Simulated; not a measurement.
# WGe2N4 bilayer (AB) in a perpendicular field, part 2 of 3

What dipole does a perpendicular field induce in the WGe2N4 bilayer (AB), and does the gap follow? A positive field points along +c.

Plane-wave DFT, PBE-D3(BJ), built-in PAW (the session's first sound run).

So far. Step 2 (Relaxing the slab): The lattice constant a goes from 3.020 to 2.997 Å.

**3. Single point, field 0, start network**

A sawtooth potential applies the field, turning back in the middle of the vacuum. With the dipole correction the typed value is the field outside the slab. The induced dipole is small, so the SCF threshold is tight.

The cell differs from the one that the last finished run ended in (c 66.829 → 35.745 Å).

Contents of input.yaml:

```yaml
crystal:
  lattice:
    - [2.9974604058, 0.0, 0.0]
    - [-1.4987302029, 2.5958768583, 0.0]
    - [0.0, 0.0, 35.7448697561]
  atoms:
    - { symbol: "N", position: [0.0, 0.0, 0.2517843836] }
    - { symbol: Ge, position: [0.3333333333, 0.6666666667, 0.2695782673] }
    - { symbol: "N", position: [0.3333333333, 0.6666666667, 0.3220957935] }
    - { symbol: W, position: [0.0, 0.0, 0.3563002916] }
    - { symbol: "N", position: [0.3333333333, 0.6666666667, 0.3904959849] }
    - { symbol: Ge, position: [0.3333333333, 0.6666666667, 0.4429746545] }
    - { symbol: "N", position: [0.0, 0.0, 0.4605686913] }
    - { symbol: "N", position: [0.3333333333, 0.6666666667, 0.5393904796] }
    - { symbol: Ge, position: [0.6666666667, 0.3333333333, 0.5570296706] }
    - { symbol: "N", position: [0.6666666667, 0.3333333333, 0.6095051977] }
    - { symbol: W, position: [0.3333333333, 0.6666666667, 0.6436992607] }
    - { symbol: "N", position: [0.6666666667, 0.3333333333, 0.6779041432] }
    - { symbol: Ge, position: [0.6666666667, 0.3333333333, 0.7304217552] }
    - { symbol: "N", position: [0.3333333333, 0.6666666667, 0.7482156164] }
kpoints:
  mp_grid: { grid: [18, 18, 1] }
  band_path:
    path: [[0, 0, 0], [0.5, 0, 0], [0.33333333, 0.33333333, 0], [0, 0, 0]]
    npoints: 16
hamiltonian:
  xc: pbe
  dispersion: d3bj
scf:
  occupations: { method: fermi_dirac, width: 0.05 }
  convergence: { dr2_threshold: 1.0e-10 }
efield:
  axis: 3
  dipole_correction: true
  ramp_position: 0.97
  ramp_width: 0.06
  amplitude: 0
output:
  dos: { projected: true, e_range: [-6, 5] }
  bader: true
  write_potential: true
  write_density: true
  volumetric_format: npy
  elf: true
```

On the command line:

```console
$ dft run input.yaml --threads 8 --pin off --max-ram 12288MiB --backend cpu --events-out ev --progress --plain --runs-dir out
```

Numbers of over 12 decimals in the logs are rounded to 6 here.

Output:

```text
[...]
Crystal: 14 atoms, lattice volume = 278.132 Å³
Basis set: ecut = 420 eV, 5291 PW (Γ)
Bands: 76, of which v1, the nominal top of the filled ones, is band 62 counted from 1 (61 counted from 0)
Symmetry: 6 space group operations
[...]
k-points: 37 of 324 (time reversal used)
[...]
SCF iter   1: F=—  HF=-41028.033812 eV  |F-HF|=—  |Δ(HF+E_count)|=         —  Δρ=4.64e-3  dr2=1.24e-1  ethr=1.77e-3  p=0.002 e·Å  D=1.11e-3 V/Å  ΔV_dip=-0.04 eV  dr2_dipole=1.86e-4  V_vac-E_F(+/−)=5.16/5.20 eV  ⟨swp⟩=7.8  Hψ=12038  notcnv=0  defer=46
efield: sawtooth ramp at fractional position 0.9700 (set: `efield.ramp_position`, or a place that a band, a saddle search or an elastic batch's reference lends), width 0.0600; the density the first Hamiltonian is built on has a dipole p = 0.002 e·Å; the dipole correction subtracts the counter field D = 1.11e-3 V/Å, which shifts the + side's vacuum level by -0.04 eV against the − side's; the planar-averaged density in the ramp window peaks in size at 3.1e-5 e/Å³
[...]
SCF iter   2: F=—  HF=-41028.029004 eV  |F-HF|=—  |Δ(HF+E_count)|=   4.81e-3  Δρ=3.30e-3  dr2=4.25e-2  ethr=9.96e-5  p=0.006 e·Å  D=4.11e-3 V/Å  ΔV_dip=-0.15 eV  dr2_dipole=7.61e-5  V_vac-E_F(+/−)=4.54/4.69 eV  ⟨swp⟩=3.2  Hψ=5955  notcnv=0  defer=259
[...]
SCF iter  13: F=-41028.026968 eV  HF=-41028.026968 eV  |F-HF|=7.28e-11  |Δ(HF+E_count)|=  1.46e-10  Δρ=1.39e-7  dr2=9.40e-11  ethr=1.00e-12  p=0.005 e·Å  D=3.02e-3 V/Å  ΔV_dip=-0.11 eV  dr2_dipole=7.83e-14  V_vac-E_F(+/−)=4.56/4.66 eV  ⟨swp⟩=11.3  Hψ=10952  notcnv=0
SCF 1 converged in 13 iterations: F = -41028.026968 eV  dr2 = 9.40e-11
[...]
NSCF: frozen V_eff on 49 k-points
efield: sawtooth ramp at fractional position 0.9700 (kept from the solve that this one continues, or follows in the run), width 0.0600; the density the first Hamiltonian is built on has a dipole p = 0.005 e·Å; the dipole correction subtracts the counter field D = 3.02e-3 V/Å, which shifts the + side's vacuum level by -0.11 eV against the − side's; the planar-averaged density in the ramp window peaks in size at 1.4e-5 e/Å³
[...]
SCF converged after 13 iterations
Free energy (F): -41028.026968 eV
[...]
Internal energy: -41028.026968 eV  (E = F + TS)
E sigma→0 (E₀):  -41028.026968 eV
Entropy (-TS):   -0.000000 eV (-0.000 meV/atom)
Fermi energy:    5.964992 eV
Dipole field:    D = 0.003022 V/Å  (p = 0.004645 e·Å, saw-weighted, corrected)
Work function:   Φ+ = 4.5554 eV   Φ− = 4.6634 eV
Levels:          The Fermi level and band energies are counted from a zero that moves with the ramp; work functions are not
[...]
--- Band table (eV; the first three rows and the last of 37) ---
  k-point 0: bands = [... 58 lower, 2.7618, 3.3033, 4.9315, 5.1785, 7.0668, 7.1946, 7.2943, 7.4494, ... 10 higher]
  k-point 1: bands = [... 58 lower, 2.9130, 3.3428, 5.0065, 5.2093, 7.1478, 7.1978, 7.2979, 7.4490, ... 10 higher]
  k-point 2: bands = [... 58 lower, 3.0078, 3.3478, 5.0024, 5.1330, 7.0577, 7.2408, 7.4560, 7.6539, ... 10 higher]
  k-point 36: bands = [... 58 lower, 3.0356, 3.1423, 4.5381, 4.6452, 6.6483, 6.7567, 8.6972, 8.7551, ... 10 higher]
--- Bader charges: 14 sites ---
  site symbol  charge [e]  shift [e]
     0      N     -1.4846     0.0162
     1     Ge      1.9973     0.0211
     2      N     -1.4487     0.0041
     3      W      1.8720     0.0016
     4      N     -1.4499     0.0041
     5     Ge      2.0035     0.0213
     6      N     -1.4907     0.0164
     7      N     -1.4861     0.0163
     8     Ge      2.0011     0.0213
     9      N     -1.4499     0.0041
    10      W      1.8719     0.0016
    11      N     -1.4487     0.0041
    12     Ge      1.9973     0.0211
    13      N     -1.4846     0.0162
  estimated error of the sums over rays = 6.2e-4 e
```

The job ended after 28 s (8 threads of INTEL XEON PLATINUM 8581C at 2.10GHz (Emerald Rapids), shared host; peak memory 1.9 GiB; 3.7 min of CPU time).

Reading the cycles: dr2 is the Hartree energy of the density residual (eV), the measure of convergence; HF is the Harris–Foulkes estimate of the energy, which meets the free energy F at convergence.

This step gave:

```yaml
dipole_along_the_normal: 0.004645 e·Å
gap_along_the_path: 1.438 eV
smallest_direct_gap_along_the_path: 1.888 eV
step_between_the_vacuum_levels: -0.1080 eV
ionisation_energy_upper_face: 5.310 eV
electron_affinity_upper_face: 3.872 eV
ionisation_energy_lower_face: 5.418 eV
gap_the_smaller_of_path_and_mesh: 1.438 eV
```

Running mean over a fixed 2.5 Å (it still follows the layers) of the planar mean; the ramp of the sawtooth is left out. Table of electron's electrostatic potential energy less the Fermi level by z:

```csv
z (Å),electron's electrostatic potential energy less the Fermi level (eV)
4,4.66
5,4.66
6,4.65
7,4.32
8,-1.24
9,-8.45
10,-9.73
11,-7.56
12,-12.1
13,-13.9
14,-8.99
15,-8.64
16,-9.74
17,-5.39
18,-0.686
19,-7.14
20,-9.99
21,-7.96
22,-10.6
23,-14.2
24,-10.7
25,-7.90
26,-9.96
27,-7.18
28,0.894
29,4.40
30,4.55
31,4.56
32,4.56
```

The density of states has structure finer than the step of the table below, so its rows give means over 0.25 eV, whole bins alone (the curve runs from -6 to 2.68 eV). Peaks (eV: height): -4.320: 14.6, -4.240: 12.2, -3.410: 16.0, -2.000: 14.9, 1.610: 11.8, 2.240: 11.9, 2.520: 13.8.

The density of states by energy, zero at the Fermi level of the run, which the smearing sets inside the gap; means over each step:

energy (eV), density of states (states/eV a cell) and a bar:
```
    -5.75        7.8 ######################
    -5.50        5.6 ################
    -5.25        5.8 ################
    -5.00        5.8 ################
    -4.75        6.5 ##################
    -4.50       10.2 ############################
    -4.25       10.8 ##############################
    -4.00       10.2 ############################
    -3.75        9.5 ###########################
    -3.50        9.6 ###########################
    -3.25        6.5 ##################
    -3.00        4.6 #############
    -2.75        1.4 ####
    -2.50        0.3 #
    -2.25        0.7 ##
    -2.00        7.6 #####################
    -1.75        3.3 #########
    -1.50        1.8 #####
    -1.25        0.8 ##
    -1.00        1.0 ###
    -0.75        0.5 #
    -0.50        0.0 
    -0.25        0.0 
     0.00        0.0 
     0.25        0.0 
     0.50        0.0 
     0.75        0.2 #
     1.00        1.0 ###
     1.25        3.5 ##########
     1.50        8.3 #######################
     1.75        6.2 #################
     2.00        5.2 ##############
     2.25        9.0 #########################
     2.50       10.7 ##############################
```

Projected DOS per atom over height of the atomic layer and energy from the Fermi level. Layers: N Ge N W N Ge N N Ge N W N Ge N from below.

Ten even steps from '0' (0.00 states/eV) to '9' (2.78 states/eV), each cell a mean:
```
01191100119111
01141100116110
11050111103011
00020001104011
00000000001000
00000000000000
00000000000000
00000000000000
00000000000000
00010000001000
00020000001000
00090000005000
00000000005000
00000000000000
20101032010101
50202033020205
30424033031303
30424033042403
20313023041302
10111011011101
10111011011101
31222122112112
```
Columns: height of the atomic layer (Å) from 9 to 26.7 (not evenly spaced); rows upwards: energy from the Fermi level (eV) from -5.96 to 2.68.

Electronic bands along the path, in eV, zero at the Fermi level of the run, which the smearing sets inside the gap:

```csv
point,band 59,band 60,band 61,band 62,band 63,band 64,band 65,band 66
Γ,-3.20,-2.66,-1.03,-0.79,1.10,1.23,1.33,1.48
halfway,-3.22,-2.96,-1.81,-1.70,1.33,1.48,1.80,1.95
M,-3.34,-3.24,-2.13,-2.02,1.52,1.64,1.71,1.81
halfway,-3.26,-3.11,-1.87,-1.75,1.51,1.62,2.46,2.58
K,-2.93,-2.82,-1.43,-1.32,0.68,0.79,2.73,2.79
halfway,-3.28,-3.06,-2.00,-1.89,1.48,1.59,2.18,2.29
Γ,-3.20,-2.66,-1.03,-0.79,1.10,1.23,1.33,1.48
```

ELF in the ca plane at fractional y = 0.667, with atoms of Ge and N and W within 0.2 Å of it. It is the smooth field of the valence electrons, not physical close to the nuclei.

Ten even steps from '0' (0.00) to '9' (0.89), each cell a mean:
```
10135776400012332236774223676422332210000000
10135776400012332236774224676422332110000000
42234554200366643224542332454223466643100000
85322332003898874112324775232114788987420000
87300121005994585101247447421015854898631000
87300121005993485101247337521015853899631000
86321232003898885101225775222014788997520000
53234554200467653124542332354213567653100000
```
Columns run along c (16.0 Å, from fractional 0.40 to 0.85 of the cell), rows up along a (3.0 Å). Atoms in or near the plane, at fractional coordinates: Ge at (0.44, 0.33), N at (0.54, 0.33), W at (0.64, 0.33), N at (0.75, 0.33).

Electrostatic potential energy in the ca plane at fractional y = 0.667, with atoms of Ge and N and W within 0.2 Å of it. With pseudopotentials it is smooth inside the atoms' cores, unlike the true potential.

Values in eV, 5 rows by 16 columns, each cell a mean:
```
 11  11  11  11   8   3   5   6 -13  -6   7   4   3   9   8  -4
 11  11  11  10   7  -5   2   5  -6  -2   6  -2  -2   9   9  -1
 11  11  11  10   3 -29 -14 -28  -3 -13 -19 -24 -21   7   4 -30
 11  11  11  10   1 -34 -18 -39  -5 -19 -28 -28 -25   7   2 -40
 11  11  11  10   6 -13  -3  -1  -2  -2   1  -9  -7   8   8  -4
```
Columns run along c (16.0 Å, from fractional 0.12 to 0.56 of the cell; values clipped at the 3rd and 97th percentile), rows up along a (3.0 Å). Atoms in or near the plane, at fractional coordinates: Ge at (0.27, 0.33), N at (0.32, 0.33), N at (0.39, 0.33), Ge at (0.44, 0.33), N at (0.54, 0.33).

Valence density in the ca plane at fractional y = 0.667, with atoms of Ge and N and W within 0.2 Å of it. It is the smooth field of the valence electrons, not physical close to the nuclei.

Ten steps, logarithmic in the rise over the least value, from '0' (0 e/Å³) to '9' (33 e/Å³), each cell a mean:
```
00011211000001111111121111121111111000000000
00011211000001111111121111121111111000000000
11112211000012221001112222111001122100000000
22245310000123321000123554210001233310000000
42489620000245431000125555310001345420000000
42489620000245531000125555310001345420000000
32245310000134321000124554210001234310000000
11112211000012221001112332111001122100000000
```
Columns run along c (16.0 Å, from fractional 0.40 to 0.85 of the cell), rows up along a (3.0 Å). Atoms in or near the plane, at fractional coordinates: Ge at (0.44, 0.33), N at (0.54, 0.33), W at (0.64, 0.33), N at (0.75, 0.33).

The gap is 1.44 eV, with the valence edge 5.31 eV and the conduction edge 3.87 eV under the upper vacuum level. Spin-orbit coupling, left out in this run, matters for the bands of elements this heavy.

**4. Single point, field 0.1 V/Å**

input.yaml: that of step 3 with these lines changed.

```diff
@@ -34,8 +34,6 @@
   dipole_correction: true
-  ramp_position: 0.97
-  ramp_width: 0.06
-  amplitude: 0
+  ramp_position: 0.9555
+  ramp_width: 0.089
+  amplitude: 0.1
 output:
-  dos: { projected: true, e_range: [-6, 5] }
-  bader: true
   write_potential: true
@@ -43,2 +41 @@
   volumetric_format: npy
-  elf: true
```

Output:

```text
[...]
Crystal: 14 atoms, lattice volume = 278.132 Å³
Basis set: ecut = 420 eV, 5291 PW (Γ)
Bands: 76, of which v1, the nominal top of the filled ones, is band 62 counted from 1 (61 counted from 0)
Symmetry: 6 space group operations
[...]
k-points: 37 of 324 (time reversal used)
[...]
k-point 0: bands = [... 58 lower, 2.7634, 3.3019, 4.9341, 5.1754, 7.0639, 7.1823, 7.3151, 7.4431, ... 10 higher]
  k-point 1: bands = [... 58 lower, 2.9141, 3.3414, 5.0097, 5.2057, 7.1484, 7.1785, 7.3240, 7.4404, ... 10 higher]
  k-point 2: bands = [... 58 lower, 3.0090, 3.3463, 5.0078, 5.1273, 7.0576, 7.2331, 7.4664, 7.6495, ... 10 higher]
  k-point 36: bands = [... 58 lower, 3.0397, 3.1421, 4.5447, 4.6381, 6.6561, 6.7484, 8.7100, 8.7439, ... 10 higher]
[key lines of the parts left out:]
SCF converged after 15 iterations
Free energy (F): -41028.030996 eV
Fermi energy:    5.965944 eV
Dipole field:    D = 0.049392 V/Å  (p = 0.075918 e·Å, saw-weighted, corrected)
```

It took 14 s on 8 threads; peak memory 1.7 GiB.

The dipole is 0.0759 e·Å, 0.0713 e·Å from its value without field, and the gap 1.449 eV.

**5. Single point, field -0.1 V/Å**

input.yaml: that of step 4 with these lines changed.

```diff
@@ -36,3 +36,3 @@
   ramp_width: 0.089
-  amplitude: 0.1
+  amplitude: -0.1
 output:
```

Output:

```text
[...]
Crystal: 14 atoms, lattice volume = 278.132 Å³
Basis set: ecut = 420 eV, 5291 PW (Γ)
Bands: 76, of which v1, the nominal top of the filled ones, is band 62 counted from 1 (61 counted from 0)
Symmetry: 6 space group operations
[...]
k-points: 37 of 324 (time reversal used)
[...]
k-point 0: bands = [... 58 lower, 2.7318, 3.3355, 4.8674, 5.2428, 6.9725, 7.1649, 7.3456, 7.5211, ... 10 higher]
  k-point 1: bands = [... 58 lower, 2.8789, 3.3818, 4.9333, 5.2825, 7.0508, 7.1252, 7.4261, 7.4889, ... 10 higher]
  k-point 2: bands = [... 58 lower, 2.9629, 3.3961, 4.9100, 5.2253, 6.9798, 7.2661, 7.4412, 7.7191, ... 10 higher]
  k-point 36: bands = [... 58 lower, 2.9336, 3.2492, 4.4376, 4.7453, 6.5478, 6.8567, 8.6113, 8.6532, ... 10 higher]
[key lines of the parts left out:]
SCF converged after 16 iterations
Free energy (F): -41028.030067 eV
Fermi energy:    5.956613 eV
Dipole field:    D = -0.043354 V/Å  (p = -0.066638 e·Å, saw-weighted, corrected)
```

Elapsed: 14 s, on 8 threads; peak memory 1.7 GiB; 1.9 min of CPU time.

The dipole is -0.0666 e·Å, -0.0713 e·Å from its value without field, and the gap 1.260 eV.

**6. Single point, field 0.5 V/Å**

input.yaml: that of step 5 with these lines changed.

```diff
@@ -34,5 +34,5 @@
   dipole_correction: true
-  ramp_position: 0.9555
-  ramp_width: 0.089
-  amplitude: -0.1
+  ramp_position: 0.9098
+  ramp_width: 0.1804
+  amplitude: 0.5
 output:
```

Output:

```text
[...]
Crystal: 14 atoms, lattice volume = 278.132 Å³
Basis set: ecut = 420 eV, 5291 PW (Γ)
Bands: 76, of which v1, the nominal top of the filled ones, is band 62 counted from 1 (61 counted from 0)
Symmetry: 6 space group operations
[...]
k-points: 37 of 324 (time reversal used)
[...]
k-point 0: bands = [... 58 lower, 2.9246, 3.5262, 4.6060, 5.5004, 6.5756, 6.9962, 7.5421, 7.7489, ... 10 higher]
  k-point 1: bands = [... 58 lower, 2.8663, 3.5960, 4.6605, 5.5502, 6.6197, 6.9802, 7.6091, 7.7404, ... 10 higher]
  k-point 2: bands = [... 58 lower, 2.7644, 3.6347, 4.6221, 5.5069, 6.6299, 7.0998, 7.6182, 7.7180, ... 10 higher]
  k-point 36: bands = [... 58 lower, 2.9082, 3.6021, 4.1409, 5.0289, 6.2522, 7.1391, 8.3236, 8.3310, ... 10 higher]
[key lines of the parts left out:]
SCF converged after 21 iterations
Free energy (F): -41028.118432 eV
Fermi energy:    5.945709 eV
Dipole field:    D = 0.235180 V/Å  (p = 0.361485 e·Å, saw-weighted, corrected)
```

The job ended after 17 s (8 threads; peak memory 1.7 GiB).

The dipole is 0.361 e·Å, 0.357 e·Å from its value without field, and the gap 0.692 eV.

**7. Atoms held, field -0.3 V/Å**

input.yaml: that of step 6 with these lines changed.

```diff
@@ -34,6 +34,8 @@
   dipole_correction: true
-  ramp_position: 0.9098
-  ramp_width: 0.1804
-  amplitude: 0.5
+  ramp_position: 0.9535
+  ramp_width: 0.093
+  amplitude: -0.3
 output:
+  dos: { projected: true, e_range: [-6, 5] }
+  bader: true
   write_potential: true
@@ -41 +43,2 @@
   volumetric_format: npy
+  elf: true
```

Output:

```text
[...]
Crystal: 14 atoms, lattice volume = 278.132 Å³
Basis set: ecut = 420 eV, 5291 PW (Γ)
Bands: 76, of which v1, the nominal top of the filled ones, is band 62 counted from 1 (61 counted from 0)
Symmetry: 6 space group operations
[...]
k-points: 37 of 324 (time reversal used)
[...]
2      N     -1.4475     0.0041
     3      W      1.8719     0.0016
     4      N     -1.4509     0.0041
     5     Ge      2.0028     0.0213
     6      N     -1.4970     0.0164
     7      N     -1.4797     0.0164
     8     Ge      2.0016     0.0213
     9      N     -1.4488     0.0041
    10      W      1.8719     0.0016
    11      N     -1.4497     0.0041
    12     Ge      1.9963     0.0211
    13      N     -1.4935     0.0162
  estimated error of the sums over rays = 6.3e-4 e
[key lines of the parts left out:]
SCF converged after 22 iterations
Free energy (F): -41028.057656 eV
Fermi energy:    5.949950 eV
Dipole field:    D = -0.136164 V/Å  (p = -0.209292 e·Å, saw-weighted, corrected)
```

The job ended after 33 s (8 threads; peak memory 1.9 GiB).

The dipole is -0.209 e·Å, -0.214 e·Å from its value without field, and the gap 0.871 eV.

**8. Response, atoms held**

This step: plane-wave DFT, PBE-D3(BJ), built-in PAW; response to a field along the normal, atoms held.

The dipoles give the slope, and the difference of two potentials shows where the field is screened.

This step gave:

- equivalent conductor thickness p/(ε₀AE): 16.58 Å
- distance between the outer atoms: 17.74 Å

The dipole of the cell by applied field:

```csv
applied field (V/Å),dipole of the cell (e·Å)
-0.300,-0.209
-0.100,-0.0666
0.000,0.00465
0.100,0.0759
0.500,0.361
```

Local field over the applied field, running mean. From the potentials at -0.1 and 0.1 V/Å; running mean over 2.5 Å. Table of local field over applied field by z:

```csv
z (Å),local field over applied field
5,0.998
6,0.984
7,0.877
8,0.577
9,0.267
10,0.149
11,0.133
12,0.0875
13,0.0699
14,0.115
15,0.137
16,0.184
17,0.349
18,0.434
19,0.298
20,0.160
21,0.133
22,0.100
23,0.0651
24,0.0996
25,0.134
26,0.161
27,0.329
28,0.663
29,0.923
30,0.991
31,0.999
```

The induced electron density oscillates, so the rows of the table below give means over windows of 1 Å about each position, cut where the curve ends. Its first 14 maxima inside the range that stand out by 2 % of the span (Å: e/Å³ per V/Å): 8.2: 0.00378, 9.2: 0.00186, 10.7: 0.00107, 11.6: 0.00167, 13.4: 4.5e-4, 14.3: 4.0e-4, 15.6: 0.00197, 16.5: -6.6e-4, 18.6: 0.00320, 19.5: 0.0018, 21.0: 0.00105, 21.9: 0.00165, 23.7: 4.6e-4, 24.6: 3.9e-4. Its first 14 minima: 8.9: 7.2e-4, 9.8: -0.00202, 11.2: -3.9e-4, 12.1: -4.6e-4, 13.9: -0.00165, 14.7: -0.00105, 16.2: -0.00179, 17.1: -0.00322, 19.2: 6.5e-4, 20.1: -0.00197, 21.4: -4.0e-4, 22.3: -4.5e-4, 24.1: -0.00167, 25.0: -0.00107.

Electrons, planar mean, per unit field. The induced electron density by z; means over each step:

```csv
z (Å),induced electron density (e/Å³ per V/Å)
5,7.4e-6
6,8.4e-5
7,7.4e-4
8,0.00302
9,0.00138
10,-8.5e-4
11,5.2e-4
12,2.1e-4
13,1.7e-4
14,-5.1e-4
15,-1.6e-4
16,-3.4e-5
17,-0.00222
18,7.0e-4
19,0.00186
20,-5.9e-4
21,4.4e-4
22,4.2e-4
23,-1.0e-5
24,-4.2e-4
25,-4.7e-4
26,6.6e-4
27,-0.00199
28,-0.00248
29,-4.4e-4
30,-4.6e-5
31,-4.2e-6
```

The smaller of the gaps on the path and on the k-mesh, counted as 0 under 0.03 eV. Gap against applied field:

```csv
applied field (V/Å),gap (eV)
-0.300,0.871
-0.100,1.26
0.000,1.44
0.100,1.45
0.500,0.692
```

By hand: between -0.1 and 0.1 V/Å the dipole changes by 0.1426 e·Å, a slope of 0.7128 e·Å²/V. A perfect conductor of thickness t has p = ε₀AEt, so t = 180.95 × 0.7128 / 7.781 = 16.58 Å (e/ε₀ = 180.95 V·Å, A in Å²).

The induced dipole is that of a conductor 16.58 Å thick.

(Part 2 of 3 ends here.)

[Logs are printed without paths, hosts, clocks, repeated set-up lines and the standing remarks that a program may print on its own settings, such as how far it seeks lower states.]

[Hosts, paths, dates, database ids (printed as entryN), source tags and the programs' standing remarks are cut or masked in the printed files.]

[Maps of the electrostatic potential energy from the program leave out the sawtooth potential of an applied field or a dipole correction, so their vacuum need not be flat; planar profiles and work functions include it.]

[The density of states shown here was stored with 400 of the rows of the run's finer table, so its peaks can read low, often by over a quarter, or be missed, and its means over a window can be off by a tenth or more.]
